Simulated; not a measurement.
# Sc2CCl2 MXene monolayer in a perpendicular field

Wanted: the out-of-plane response of the Sc2CCl2 MXene monolayer. A positive field points along +c.

Calculated with an electronic-structure code; plane-wave DFT, RPBE-D3(BJ), built-in PAW.

### Step 1. Starting point

The cell holds 5 atoms: 2 Cl, 2 Sc and 1 C. Its edges and angles: a = 3.226 Å, b = 3.226 Å, c = 24.029 Å, α = 90.0°, β = 90.0°, γ = 120.0°. Vacuum lies along c.

### Step 2. Relaxing the slab

The starting cell is a guess, so the in-plane lattice and the atoms are relaxed first, with the slab cut off from its images along the normal. The program lengthens the vector along the normal by itself, so c and the volume that it reports differ from the typed ones.

input.yaml reads:

```yaml
crystal:
  lattice:
    - [3.22608, 0.0, 0.0]
    - [-1.61304, 2.7938672346, 0.0]
    - [0.0, 0.0, 24.0291262574]
  atoms:
    - { symbol: Cl, position: [0.3333333333, 0.6666666667, 0.3745454539] }
    - { symbol: Sc, position: [0.6666666667, 0.3333333333, 0.4470257385] }
    - { symbol: C, position: [0.0, 0.0, 0.5] }
    - { symbol: Sc, position: [0.3333333333, 0.6666666667, 0.5529742615] }
    - { symbol: Cl, position: [0.6666666667, 0.3333333333, 0.6254545461] }
  periodic: [true, true, false]
kpoints:
  mp_grid: { grid: [12, 12, 1] }
hamiltonian:
  xc: rpbe
  dispersion: d3bj
scf:
  occupations: { method: fermi_dirac, width: 0.05 }
  convergence: { dr2_threshold: 1.0e-09 }
relax:
  f_tol: 0.004
  max_steps: 90
  cell: {}
output:
  write_potential: true
  write_density: true
  volumetric_format: npy
```

Command:

```
$ dft run input.yaml --threads 2 --pin off --max-ram 3072MiB --backend cpu --events-out ev --progress --plain --runs-dir out
```

Numbers of over 12 decimals in the logs are rounded to 6 here.

What it wrote:

```text
Warning: crystal.periodic: the lattice vector that does not repeat stood 0.000° off the slab's normal, 24.029 Å along it as the deck builds it. The run solves the slab on a vector along the normal, 35.858 Å long, with every atom where it was (on the deck's vector they left 18.00 Å outside them, and the widest stretch free of ions among them is 1.74 Å). A fractional position that the run reports is one of the run's ce [...]
Warning: relax.cell: scf.convergence.dr2_threshold = 1e-9 eV is looser than the 1.94603346766e-10 eV advised for a relaxation that steers and ends on the stress (1e-10 eV for each atom of the cell: 5, times the square of relax.cell.stress_2d_tol = 0.05 N/m over 16.0 Å (the atoms' height at the walk's start and 5 Å past either face), 3.119e-2 GPa, over a crystal's default 0.05). What an SCF threshold leaves in a stress goes as its square root, and in the free energy as the threshold itself, and one threshold admits the most on a small cell: [figures from the program's tests cut] Set scf.convergence.dr2_threshold to 1.94603346766e-10 eV or tighter. [rest of the remark cut]
crystal.periodic: the lattice vector that does not repeat stood 0.000° off the slab's normal, 24.029 Å along it as the deck builds it. The run solves the slab on a vector along the normal, 35.858 Å long, with every atom where it was (on the deck's vector they left 18.00 Å outside them, and the widest stretch free of ions among them is 1.74 Å). A fractional position that the run reports is one of the run's cell, which [...]
Engine: dft, aarch64-unknown-linux-gnu
Pseudopotentials: kind: paw
Pseudopotential: Cl, paw, valence charge 7, recommended cutoff 420 eV (normal), Cl.paw
Pseudopotential: Sc, paw, valence charge 11, recommended cutoff 420 eV (normal), Sc.paw
Pseudopotential: C, paw, valence charge 4, recommended cutoff 420 eV (normal), C.paw
Functional definition: RPBE
  parameter kappa = 0.804
  parameter beta = 0.066725
  exchange = rpbe_x(kappa = kappa, mu = beta*pi^2/3)
  correlation = pbe_c(beta = beta)
Crystal: 5 atoms, lattice volume = 323.199 Å³
Basis set: ecut = 420 eV, 6443 PW (Γ), exchange–correlation on 48×48×480 points (8 copies of the dense FFT grid, shifted against one another)
Bands: 25, of which v1, the nominal top of the filled ones, is band 20 counted from 1 (19 counted from 0)
Symmetry: 12 space group operations
Space group: P-3m1 (ITA 164), of the structure as read, at distance tolerance 6.9e-5 Å
k-points: 19 of 144
Non-local potential: Cl, projectors of the file, l = 0: 2, l = 1: 2, l = 2: 2
Non-local potential: Sc, projectors of the file, l = 0: 3, l = 1: 2, l = 2: 3, l = 3: 1
Non-local potential: C, projectors of the file, l = 0: 2, l = 1: 2, l = 2: 1
PAW form: soft (Blöchl's): semilocal exchange-correlation on the pseudo side does not see the compensation charge
PAW frozen core: Cl, regenerated for the run's functional, and the local potential with it (the file was generated under x = pbe(κ = 0.804, μ = 0.219515), c = pbe(β = 0.066725))
PAW frozen core: Sc, regenerated for the run's functional, and the local potential with it (the file was generated under x = pbe(κ = 0.804, μ = 0.219515), c = pbe(β = 0.066725))
PAW frozen core: C, regenerated for the run's functional, and the local potential with it (the file was generated under x = pbe(κ = 0.804, μ = 0.219515), c = pbe(β = 0.066725))
PAW one-centre angular grid: Cl, 110 points (default); XC on 64 Gauss nodes
PAW one-centre angular grid: Sc, 590 points (default); XC on 64 Gauss nodes
PAW one-centre angular grid: C, 110 points (default); XC on 64 Gauss nodes
Initial density: superposition of atomic densities (neutral atoms: chi_scale 0, normalization atom), corrected by the library's trained network
Initial wavefunctions: pseudopotential atomic-orbital guess
Functional: x = rpbe, c = pbe(β = 0.066725)
SCF iter   1: F=—  HF=-6713.670907 eV  |F-HF|=—  |Δ(HF+E_count)|=         —  Δρ=2.10e-3  dr2=4.97e-2  ethr=1.77e-3  ⟨swp⟩=10.2  Hψ=3202  notcnv=0
preconditioner: auto → Resta (q_TF=auto, 1.926 Å⁻¹)  ε∞=2.3  [insulator: Δε(μ)=0.460 eV  Ē_g=8.836 eV  σ=0.050 eV  W_gap=0.98  n_scr=20 (ndim 8)  ℏωp=10.1 eV  f_vac=0.735  D(μ)=0.02/eV (n_scr^D=0)  ε∞_Penn≈2.3  vacuum switching on, ρ_ref=5.7e-3 e/Å³]
SCF iter   2: F=—  HF=-6713.663676 eV  |F-HF|=—  |Δ(HF+E_count)|=   7.23e-3  Δρ=1.38e-3  dr2=7.91e-3  ethr=1.24e-4  ⟨swp⟩=3.5  Hψ=1122  notcnv=0  defer=11
SCF iter   3: F=—  HF=-6713.662685 eV  |F-HF|=—  |Δ(HF+E_count)|=   9.91e-4  Δρ=6.24e-4  dr2=1.60e-3  ethr=1.98e-5  ⟨swp⟩=2.9  Hψ=800  notcnv=0  defer=11
SCF iter   4: F=—  HF=-6713.662794 eV  |F-HF|=—  |Δ(HF+E_count)|=   1.09e-4  Δρ=3.50e-4  dr2=6.07e-4  ethr=4.01e-6  ⟨swp⟩=2.6  Hψ=804  notcnv=0  defer=11
SCF iter   5: F=—  HF=-6713.662737 eV  |F-HF|=—  |Δ(HF+E_count)|=   5.66e-5  Δρ=8.28e-5  dr2=2.27e-5  ethr=1.52e-6  ⟨swp⟩=2.8  Hψ=776  notcnv=0  defer=11
SCF iter   6: F=—  HF=-6713.662723 eV  |F-HF|=—  |Δ(HF+E_count)|=   1.47e-5  Δρ=2.04e-5  dr2=1.40e-6  ethr=5.68e-8  ⟨swp⟩=3.4  Hψ=1048  notcnv=0  defer=11
SCF iter   7: F=—  HF=-6713.662657 eV  |F-HF|=—  |Δ(HF+E_count)|=   6.57e-5  Δρ=6.82e-6  dr2=1.37e-7  ethr=3.51e-9  ⟨swp⟩=3.1  Hψ=954  notcnv=0  defer=11
SCF iter   8: F=—  HF=-6713.662657 eV  |F-HF|=—  |Δ(HF+E_count)|=   9.09e-8  Δρ=1.46e-6  dr2=6.56e-9  ethr=3.43e-10  ⟨swp⟩=3.1  Hψ=1009  notcnv=0  defer=11
SCF iter   9: F=-6713.662657 eV  HF=-6713.662657 eV  |F-HF|=5.64e-11  |Δ(HF+E_count)|=  4.89e-10  Δρ=2.95e-7  dr2=2.62e-10  ethr=2.50e-12  ⟨swp⟩=12.2  Hψ=4080  notcnv=0
SCF 1 converged in 9 iterations: F = -6713.662657 eV  dr2 = 2.62e-10
  greatest PAW one-centre occupation: 0.998 electrons in one spin orbital (limit 2), on the Sc atom at site 3 (counted from 0), in its partial waves of l = 0
relax step   1: F+E_penalty+E_count = -6713.66265678 eV  Δ(F+E_penalty+E_count) = +0.000e0 eV  max|allowed force component| = 9.436e-1 eV/Å  Δτ_max = 0.0000 Å  P = +0.666 N/m  Ω = 323.199 Å³  fix = [c, alpha, beta]  reactions: c +0.000 N/m  (9 SCF iters, accepted)
Crystal: 5 atoms, lattice volume = 334.143 Å³
Basis set: ecut = 420 eV, 6623 PW (Γ), exchange–correlation on 48×48×480 points (8 copies of the dense FFT grid, shifted against one another)
Initial density: handed on by an earlier stage of this run
Initial wavefunctions: those handed on with the density
iter 1 solved again at ethr=3.91e-4 eV; its pass at ethr=3.10e-3 eV (dr2=1.56e-1 eV) is discarded
SCF iter   1: F=—  HF=-6713.744579 eV  |F-HF|=—  |Δ(HF+E_count)|=         —  Δρ=7.11e-3  dr2=1.59e-1  ethr=3.91e-4  ⟨swp⟩=2.2  Hψ=4454  notcnv=0
[...]
SCF 2 converged in 9 iterations: F = -6713.722387 eV  dr2 = 4.26e-10
relax step   2: F+E_penalty+E_count = -6713.72238679 eV  Δ(F+E_penalty+E_count) = -5.973e-2 eV  max|allowed force component| = 1.614e0 eV/Å  Δτ_max = 0.1992 Å  P = +0.905 N/m  Ω = 334.143 Å³  energy of the carried Pulay correction = -1.274e-3 eV  fix = [c, alpha, beta]  reactions: c +0.000 N/m  (9 SCF iters, accepted)
Crystal: 5 atoms, lattice volume = 331.578 Å³
Basis set: ecut = 420 eV, 6587 PW (Γ), exchange–correlation on 48×48×480 points (8 copies of the dense FFT grid, shifted against one another)
iter 1 solved again at ethr=7.81e-5 eV; its pass at ethr=3.10e-3 eV (dr2=3.12e-2 eV) is discarded
SCF iter   1: F=—  HF=-6713.820964 eV  |F-HF|=—  |Δ(HF+E_count)|=         —  Δρ=3.31e-3  dr2=3.04e-2  ethr=7.81e-5  ⟨swp⟩=2.5  Hψ=3742  notcnv=0
preconditioner: auto → Resta (q_TF=auto, 1.918 Å⁻¹)  ε∞=2.2  [insulator: Δε(μ)=0.698 eV  Ē_g=9.049 eV  σ=0.050 eV  W_gap=1.00  n_scr=20 (ndim 8)  ℏωp=10.0 eV  f_vac=0.742  D(μ)=0.00/eV (n_scr^D=0)  ε∞_Penn≈2.2  vacuum switching on, ρ_ref=5.9e-3 e/Å³]
SCF iter   2: F=—  HF=-6713.818311 eV  |F-HF|=—  |Δ(HF+E_count)|=   2.65e-3  Δρ=1.48e-3  dr2=7.53e-3  ethr=7.59e-5  ⟨swp⟩=2.1  Hψ=741  notcnv=0
SCF iter   3: F=—  HF=-6713.817475 eV  |F-HF|=—  |Δ(HF+E_count)|=   8.37e-4  Δρ=8.74e-4  dr2=1.58e-3  ethr=1.88e-5  ⟨swp⟩=3.1  Hψ=946  notcnv=0  defer=2
SCF iter   4: F=—  HF=-6713.817627 eV  |F-HF|=—  |Δ(HF+E_count)|=   1.52e-4  Δρ=3.85e-4  dr2=3.00e-4  ethr=3.95e-6  ⟨swp⟩=2.7  Hψ=817  notcnv=0  defer=2
SCF iter   5: F=—  HF=-6713.817672 eV  |F-HF|=—  |Δ(HF+E_count)|=   4.56e-5  Δρ=9.51e-5  dr2=2.26e-5  ethr=7.49e-7  ⟨swp⟩=2.9  Hψ=881  notcnv=0  defer=2
SCF iter   6: F=—  HF=-6713.817659 eV  |F-HF|=—  |Δ(HF+E_count)|=   1.30e-5  Δρ=1.67e-5  dr2=1.21e-6  ethr=5.65e-8  ⟨swp⟩=3.4  Hψ=950  notcnv=0  defer=2
SCF iter   7: F=—  HF=-6713.817590 eV  |F-HF|=—  |Δ(HF+E_count)|=   6.95e-5  Δρ=4.46e-6  dr2=3.59e-8  ethr=3.02e-9  ⟨swp⟩=3.4  Hψ=1029  notcnv=0  defer=2
SCF iter   8: F=—  HF=-6713.817590 eV  |F-HF|=—  |Δ(HF+E_count)|=   1.12e-8  Δρ=8.75e-7  dr2=1.26e-9  ethr=8.97e-11  ⟨swp⟩=3.4  Hψ=1021  notcnv=0  defer=2
SCF iter   9: F=-6713.817590 eV  HF=-6713.817590 eV  |F-HF|=4.00e-11  |Δ(HF+E_count)|=  6.95e-10  Δρ=2.15e-7  dr2=8.74e-11  ethr=2.50e-12  ⟨swp⟩=10.8  Hψ=3682  notcnv=0
SCF 3 converged in 9 iterations: F = -6713.817590 eV  dr2 = 8.74e-11
relax step   3: F+E_penalty+E_count = -6713.81758976 eV  Δ(F+E_penalty+E_count) = -9.520e-2 eV  max|allowed force component| = 2.449e-2 eV/Å  Δτ_max = 0.0675 Å  P = +0.062 N/m  Ω = 331.578 Å³  energy of the carried Pulay correction = -9.795e-4 eV  fix = [c, alpha, beta]  reactions: c +0.000 N/m  (9 SCF iters, accepted)
[...]
relax step   4: F+E_penalty+E_count = -6713.81776075 eV  Δ(F+E_penalty+E_count) = -1.710e-4 eV  max|allowed force component| = 1.515e-3 eV/Å  Δτ_max = 0.0052 Å  P = +0.032 N/m  Ω = 331.948 Å³  energy of the carried Pulay correction = -1.022e-3 eV  fix = [c, alpha, beta]  reactions: c +0.000 N/m  (7 SCF iters, accepted)
Initial wavefunctions: pseudopotential atomic-orbital guess (no wavefunctions were taken with the density)
iter 1 solved again at ethr=9.53e-8 eV; its pass at ethr=3.10e-3 eV (dr2=3.81e-5 eV) is discarded
SCF iter   1: F=—  HF=-6713.818973 eV  |F-HF|=—  |Δ(HF+E_count)|=         —  Δρ=3.55e-5  dr2=6.66e-7  ethr=9.53e-8  ⟨swp⟩=6.2  Hψ=5310  notcnv=0
preconditioner: auto → Resta (q_TF=auto, 1.917 Å⁻¹)  ε∞=2.2  [insulator: Δε(μ)=0.752 eV  Ē_g=9.046 eV  σ=0.050 eV  W_gap=1.00  n_scr=20 (ndim 8)  ℏωp=10.0 eV  f_vac=0.743  D(μ)=0.00/eV (n_scr^D=0)  ε∞_Penn≈2.2  vacuum switching on, ρ_ref=5.9e-3 e/Å³]
SCF iter   2: F=—  HF=-6713.818920 eV  |F-HF|=—  |Δ(HF+E_count)|=   5.32e-5  Δρ=1.83e-5  dr2=2.46e-7  ethr=1.66e-9  ⟨swp⟩=3.4  Hψ=1079  notcnv=0
SCF iter   3: F=—  HF=-6713.818934 eV  |F-HF|=—  |Δ(HF+E_count)|=   1.41e-5  Δρ=8.71e-6  dr2=6.48e-8  ethr=6.14e-10  ⟨swp⟩=2.7  Hψ=696  notcnv=0
SCF iter   4: F=-6713.818940 eV  HF=-6713.818940 eV  |F-HF|=9.05e-10  |Δ(HF+E_count)|=   6.50e-6  Δρ=6.37e-7  dr2=8.89e-10  ethr=2.50e-12  ⟨swp⟩=15.2  Hψ=4956  notcnv=0
SCF 5 converged in 4 iterations: F = -6713.818940 eV  dr2 = 8.89e-10
relax step   5: F+E_penalty+E_count = -6713.81894046 eV  Δ(F+E_penalty+E_count) = -1.180e-3 eV  max|allowed force component| = 1.597e-3 eV/Å  Δτ_max = 0.0000 Å  P = +0.048 N/m  Ω = 331.948 Å³  fix = [c, alpha, beta]  reactions: c +0.000 N/m  stress off target by 4.77e-2 N/m on what of the cell is left free  SCF on the basis re-selected at this cell (its energy is not comparable with the rows above)  (4 SCF iters)
basis re-selected at this cell: Δ(F+E_penalty+E_count) = -1.180e-3 eV, ΔP = +0.016 N/m vs the last step (what re-selecting the basis moved, of the pressure what is left beyond the Pulay correction that the steps carried, after the strain that the cell walked since its last selection, with what the two solves' SCF thresholds leave and, on support functions, any second-order correction that the steps lacked; it is no m [...]
SCF converged after 4 iterations
Free energy (F): -6713.818940 eV
Harris-Foulkes:  -6713.818940 eV  (|F-HF|=9.05e-10)
Internal energy: -6713.818915 eV  (E = F + TS)
E sigma→0 (E₀):  -6713.818928 eV
Entropy (-TS):   -0.000026 eV (-0.005 meV/atom)
Fermi energy:    -5.449546 eV
--- Per-component energies (eV) ---
  E_band       = -871.662890
  E_kinetic    = 947.938089
  E_local      = -106575.073957  (includes V_loc(G=0)·N_el)
  E_nonlocal   = 242.557109
  E_hartree    = 52656.617051
  E_xc         = -479.582366
  E_vxc        = -572.002843  (∫ρ·V_xc dr)
  E_paw        = -3343.554120  (= ΣΔE_a)
  E_vpaw       = -228.320294  (= ΣTr[D̂ρ^β])
  E_aug_tail   = 0.000207  (compensation charges beyond the density's cutoff)
  E_ewald      = 49845.257887
  E_disp       = -7.775952  (pairwise vdW)
  E_core_change = -0.202863  (= ΣΔE_core)
  E_smearing   = -0.000026  (= −TS)
  E_closure    = -0.000000  (closes the sum)
  Σ components = -6713.818940   (vs F -6713.818940, Δ=0.00e0)
--- Forces (eV/Å), atoms counted from 1 ---
  atom   1  Cl     0.00000000     0.00000000     0.00159710
  atom   2  Sc    -0.00000000    -0.00000000    -0.00067807
  atom   3  C      0.00000000     0.00000000     0.00000000
  atom   4  Sc     0.00000000     0.00000000     0.00067807
  atom   5  Cl     0.00000000    -0.00000000    -0.00159710
  max |Σ_I F_I| component: 9.25e-18 eV/Å
--- 2D stress c σ (N/m, compression-positive) ---
        0.047737      -0.000000       0.000000
       -0.000000       0.047737      -0.000000
        0.000000      -0.000000       0.000000
  P = ½ c Tr σ = 0.0477 N/m
--- Band table (eV; the first three rows and the last of 19) ---
  k-point 0: bands = [... 16 lower, -7.7867, -7.0183, -5.8247, -5.8247, -3.0532, -3.0532, -2.9730, -1.5597, ... 1 higher]
  k-point 1: bands = [... 16 lower, -7.8383, -6.9521, -6.1008, -5.8974, -3.2355, -2.9227, -2.8764, -1.6833, ... 1 higher]
  k-point 2: bands = [... 16 lower, -7.9780, -6.8979, -6.6061, -6.0339, -3.7046, -2.6338, -2.5819, -1.7621, ... 1 higher]
  k-point 18: bands = [... 16 lower, -9.3293, -7.4662, -7.4662, -6.5461, -2.6199, -2.1415, -2.1415, -1.1947, ... 1 higher]
  the weakly bound empty levels are not read free of the cell's end (no_gap_told)
--- Relaxed structure (4 steps of the walk, 4 accepted, 1 SCFs on fresh bases) ---
  F+E_penalty+E_count = -6713.81894046 eV   max|allowed force component| = 1.597e-3 eV/Å   (the final SCF, on the basis selected at the relaxed cell)
  cell:  # Å, volume = 331.9481 Å³
    - [3.269454, 0, 0]
    - [-1.634727, 2.831430, 0]
    - [0, 0, 35.858253]
  atoms:
    - { symbol: Cl, position: [0.333333, 0.666667, 0.255012] }
    - { symbol: Sc, position: [0.666667, 0.333333, 0.301709] }
    - { symbol: C, position: [0, 0, 0.335057] }
    - { symbol: Sc, position: [0.333333, 0.666667, 0.368406] }
    - { symbol: Cl, position: [0.666667, 0.333333, 0.415102] }
```

Elapsed: 65 s, on 2 threads of Arm Neoverse N1, shared host; peak memory 0.61 GiB.

The steps of the relaxation:

```csv
step,energy less that of the first step (eV),largest force component (eV/Å),volume (Å³)
1,0.0000,0.9436,323.20
2,-0.0597,1.6136,334.14
3,-0.1549,0.0245,331.58
4,-0.1551,0.0015,331.95
5*,-0.1563,0.0016,331.95
```

Relaxation steps marked * repeat the geometry before them on a plane-wave basis chosen anew for their cell, so energy and pressure can jump there.

The run keeps the 12 symmetry operations that it works with, so distortions that break them were not tested.

```csv
cell as run,before,after,change
a (Å),3.226,3.269,+1.3 %
b (Å),3.226,3.269,+1.3 %
```

The atoms that moved most (Å, along periodic axes as changes of fractional coordinates times the final cell, across vacuum about the mean position):

```csv
atom,dx,dy,dz,length
Cl5,0.000,0.000,-0.144,0.144
Cl1,0.000,0.000,0.144,0.144
Sc2,0.000,0.000,0.077,0.077
Sc4,0.000,0.000,-0.077,0.077
```

The relaxed structure:

```xyz
5
Lattice="3.2695 0.0000 0.0000 -1.6347 2.8314 0.0000 0.0000 0.0000 35.8583" Properties=species:S:1:pos:R:3
Cl    0.0000    1.8876    9.1443
Sc    1.6347    0.9438   10.8187
C     0.0000    0.0000   12.0146
Sc    0.0000    1.8876   13.2104
Cl    1.6347    0.9438   14.8848
```

The lattice constant a goes from 3.226 to 3.269 Å.

[end of part 1 of 3]

[Logs are printed without paths, hosts, clocks, repeated set-up lines and the standing remarks that a program may print on its own settings, such as how far it seeks lower states.]

[Hosts, paths, dates, database ids (printed as entryN), source tags and the programs' standing remarks are cut or masked in the printed files.]

[Maps of the electrostatic potential energy from the program leave out the sawtooth potential of an applied field or a dipole correction, so their vacuum need not be flat; planar profiles and work functions include it.]
